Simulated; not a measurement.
# WO2 (2H monolayer): G0W0 under other settings

Aim: change settings of a G0W0 run on WO2 (2H monolayer) and see what moves.

Program: an electronic-structure code. Level of theory: G0W0 on PBEsol, plane waves, PAW; PAW set soft_1. Results are calculated unless marked as measured.

Report form: the programs' logs are mostly left out.

In doubt: GW ran without a cut-off Coulomb interaction for the vacuum (step 5), so the values of those runs are not to be relied on.

### 1. Starting point

The cell holds 3 atoms: 1 W and 2 O. Cell: a = 2.808 Å, b = 2.808 Å, c = 28.100 Å, α = 90.0°, β = 90.0°, γ = 120.0°. Vacuum lies along c.

The structure was relaxed with PBEsol. The runs that relaxed it are not among those shown. Spin-orbit coupling is left out unless a step names it. The Coulomb interaction is cut off across the vacuum.

### 2. The base run: 6×6×1 mesh, 172 empty bands, screening to 54 eV, PAW set soft_1 files

Now the one-shot GW correction: screening in the RPA, then the self-energy of the levels asked for. This step takes PAW set soft_1 files.

input.yaml reads:

```yaml
crystal:
  lattice:
    - [2.8079840141, 0.0, 0.0]
    - [-1.4039920071, 2.4317854897, 0.0]
    - [0.0, 0.0, 28.1]
  atoms:
    - { symbol: W, position: [0.3333333333, 0.6666666667, 0.5] }
    - { symbol: O, position: [0.6666666667, 0.3333333333, 0.543690874] }
    - { symbol: O, position: [0.6666666667, 0.3333333333, 0.456309126] }
  periodic: [true, true, false]
kpoints:
  mp_grid: { grid: [6, 6, 1] }
hamiltonian:
  xc: pbesol
  pseudopotentials: { kind: paw, paw: { folder: soft_1 }, xc_functional: pbe }
scf:
  occupations: { method: fixed }
gw:
  n_empty_bands: 172
  ecut_chi: 54.0
  qp_bands: [v2, c2]
  qp_kpoints: band_edges
  screening: { model: contour_deformation }
```

Started as:

```sh
$ dft run input.yaml --threads 4 --pin off --max-ram 17510MiB --backend cpu --events-out ev --progress --plain --runs-dir out
```

It took 54 s on 4 threads of Arm Neoverse N1, shared host; peak memory 1.1 GiB; 3.1 min of CPU time.

This step gave:

```
bands summed                                 : 185
plane waves in the screening matrix          : 183
q-points in the mesh                         : 36
G0W0 gap on the mesh                         : 2.562 eV
k of the valence top                         : 0, 0, 0
k of the conduction bottom                   : 0.3333, 0.3333, 0
starting gap on the mesh                     : 1.434 eV
Z at the valence top                         : 0.7501
Z at the conduction bottom                   : 0.7556
least direct G0W0 gap on the computed points : 3.162 eV
```

The gap on the mesh goes from 1.43 eV to 2.56 eV, a correction of +1.13 eV. Between the two edge states, bare exchange in place of the xc potential would open the gap by 6.03 eV, and correlation takes back 4.90 eV.

### 3. Variant: frequency model

Changes to input.yaml since step 2:

```diff
@@ -22,2 +22,2 @@
   qp_kpoints: band_edges
-  screening: { model: contour_deformation }
+  screening: { model: godby_needs }
```

The job ended after 47 s (4 threads; peak memory 1.1 GiB; 2.9 min of CPU time).

The G0W0 gap on the mesh is 2.690 eV.

Against the base:

```
        setting                 base       variant
frequency model  contour deformation  plasmon pole
```

```
                                    quantity  variant   base
                    starting gap on the mesh    1.434  1.434
                        G0W0 gap on the mesh    2.690  2.562
least direct G0W0 gap on the computed points    3.340  3.162
                        Z at the valence top    0.809  0.750
                  Z at the conduction bottom    0.816  0.756
```

### 4. Variant: taller cell

The cell differs from the one that the last finished run ended in (c 28.100 → 40.100 Å).

input.yaml, the sections that differ from step 3:

```yaml
crystal:
  lattice:
    - [2.8079840141, 0.0, 0.0]
    - [-1.4039920071, 2.4317854897, 0.0]
    - [0.0, 0.0, 40.1]
  atoms:
    - { symbol: W, position: [0.3333333333, 0.6666666667, 0.5] }
    - { symbol: O, position: [0.6666666667, 0.3333333333, 0.5306162982] }
    - { symbol: O, position: [0.6666666667, 0.3333333333, 0.4693837018] }
  periodic: [true, true, false]
gw:
  n_empty_bands: 246
  ecut_chi: 54.0
  qp_bands: [v2, c2]
  qp_kpoints: band_edges
  screening: { model: contour_deformation }
# kpoints, hamiltonian, scf: as in step 3
```

The job ended after 2 min (4 threads; peak memory 1.9 GiB; 7.5 min of CPU time).

The G0W0 gap on the mesh is 2.562 eV.

Against the base:

```
        setting  base  variant
    empty bands   172      246
cell height (Å)  28.1     40.1
```

```
                                    quantity  variant   base
                    starting gap on the mesh    1.434  1.434
                        G0W0 gap on the mesh    2.562  2.562
least direct G0W0 gap on the computed points    3.162  3.162
                        Z at the valence top    0.750  0.750
                  Z at the conduction bottom    0.756  0.756
```

### 5. Variant: repeated sheets, Coulomb interaction not cut

The cell differs from the one that the last finished run ended in (c 40.100 → 14.400 Å).

input.yaml, the sections that differ from step 4:

```yaml
crystal:
  lattice:
    - [2.8079840141, 0.0, 0.0]
    - [-1.4039920071, 2.4317854897, 0.0]
    - [0.0, 0.0, 14.4]
  atoms:
    - { symbol: W, position: [0.3333333333, 0.6666666667, 0.5] }
    - { symbol: O, position: [0.6666666667, 0.3333333333, 0.5852578861] }
    - { symbol: O, position: [0.6666666667, 0.3333333333, 0.4147421139] }
  periodic: [true, true, true]
gw:
  n_empty_bands: 88
  ecut_chi: 54.0
  qp_bands: [v2, c2]
  qp_kpoints: band_edges
  screening: { model: contour_deformation }
# kpoints, hamiltonian, scf: as in step 4
```

Wall time 12 s (4 threads); peak memory 0.49 GiB.

Against the base:

```
        setting               base  variant
    empty bands                172       88
cell height (Å)               28.1     14.4
Coulomb cut-off  across the vacuum     none
```

```
                                    quantity  variant   base
                    starting gap on the mesh    1.434  1.434
                        G0W0 gap on the mesh    2.442  2.562
least direct G0W0 gap on the computed points    3.045  3.162
                        Z at the valence top    0.751  0.750
                  Z at the conduction bottom    0.756  0.756
```

### 6. Summary of results

```json
{
  "base": "2.56 eV, 54 s",
  "frequency model": "2.69 eV, 47 s",
  "taller cell": "2.56 eV, 2 min",
  "repeated sheets, Coulomb interaction not cut": "2.44 eV, 12 s"
}
```

**Reading.** Frequency model: the gap moves by +0.13 eV. Taller cell: the gap moves by +0.0003 eV and the time by a factor of 2.2. The variant differs from the base in empty bands and cell height together, so the change can't be laid to one of them. Repeated sheets, Coulomb interaction not cut: the gap moves by −0.12 eV and the time by a factor of 0.22; such settings are too crude to quote. The variant differs from the base in empty bands, cell height and Coulomb cut-off together, so the change can't be laid to one of them. All runs here use a coarse mesh and modest cutoffs; they test settings and are not final values. The mesh in the plane is coarse for a sheet; gap and any exciton binding can still move on denser ones. The many-body steps are scalar-relativistic: spin-orbit coupling is not in them.

[Paths, hosts, dates, memory and timing lines, banners, echoed tables and standing remarks are left out of the program output.]

[Logs are printed without paths, hosts, clocks, repeated set-up lines and the standing remarks that a program may print on its own settings, such as how far it seeks lower states.]

[Runs of the session that timed out or met a known fault of the program may be left out.]

[Cells called generated may have been cut or substituted from an entry of the Crystallography Open Database or the Materials Project.]

[Hosts, paths, dates, database ids (printed as entryN), source tags and the programs' standing remarks are cut or masked in the printed files.]
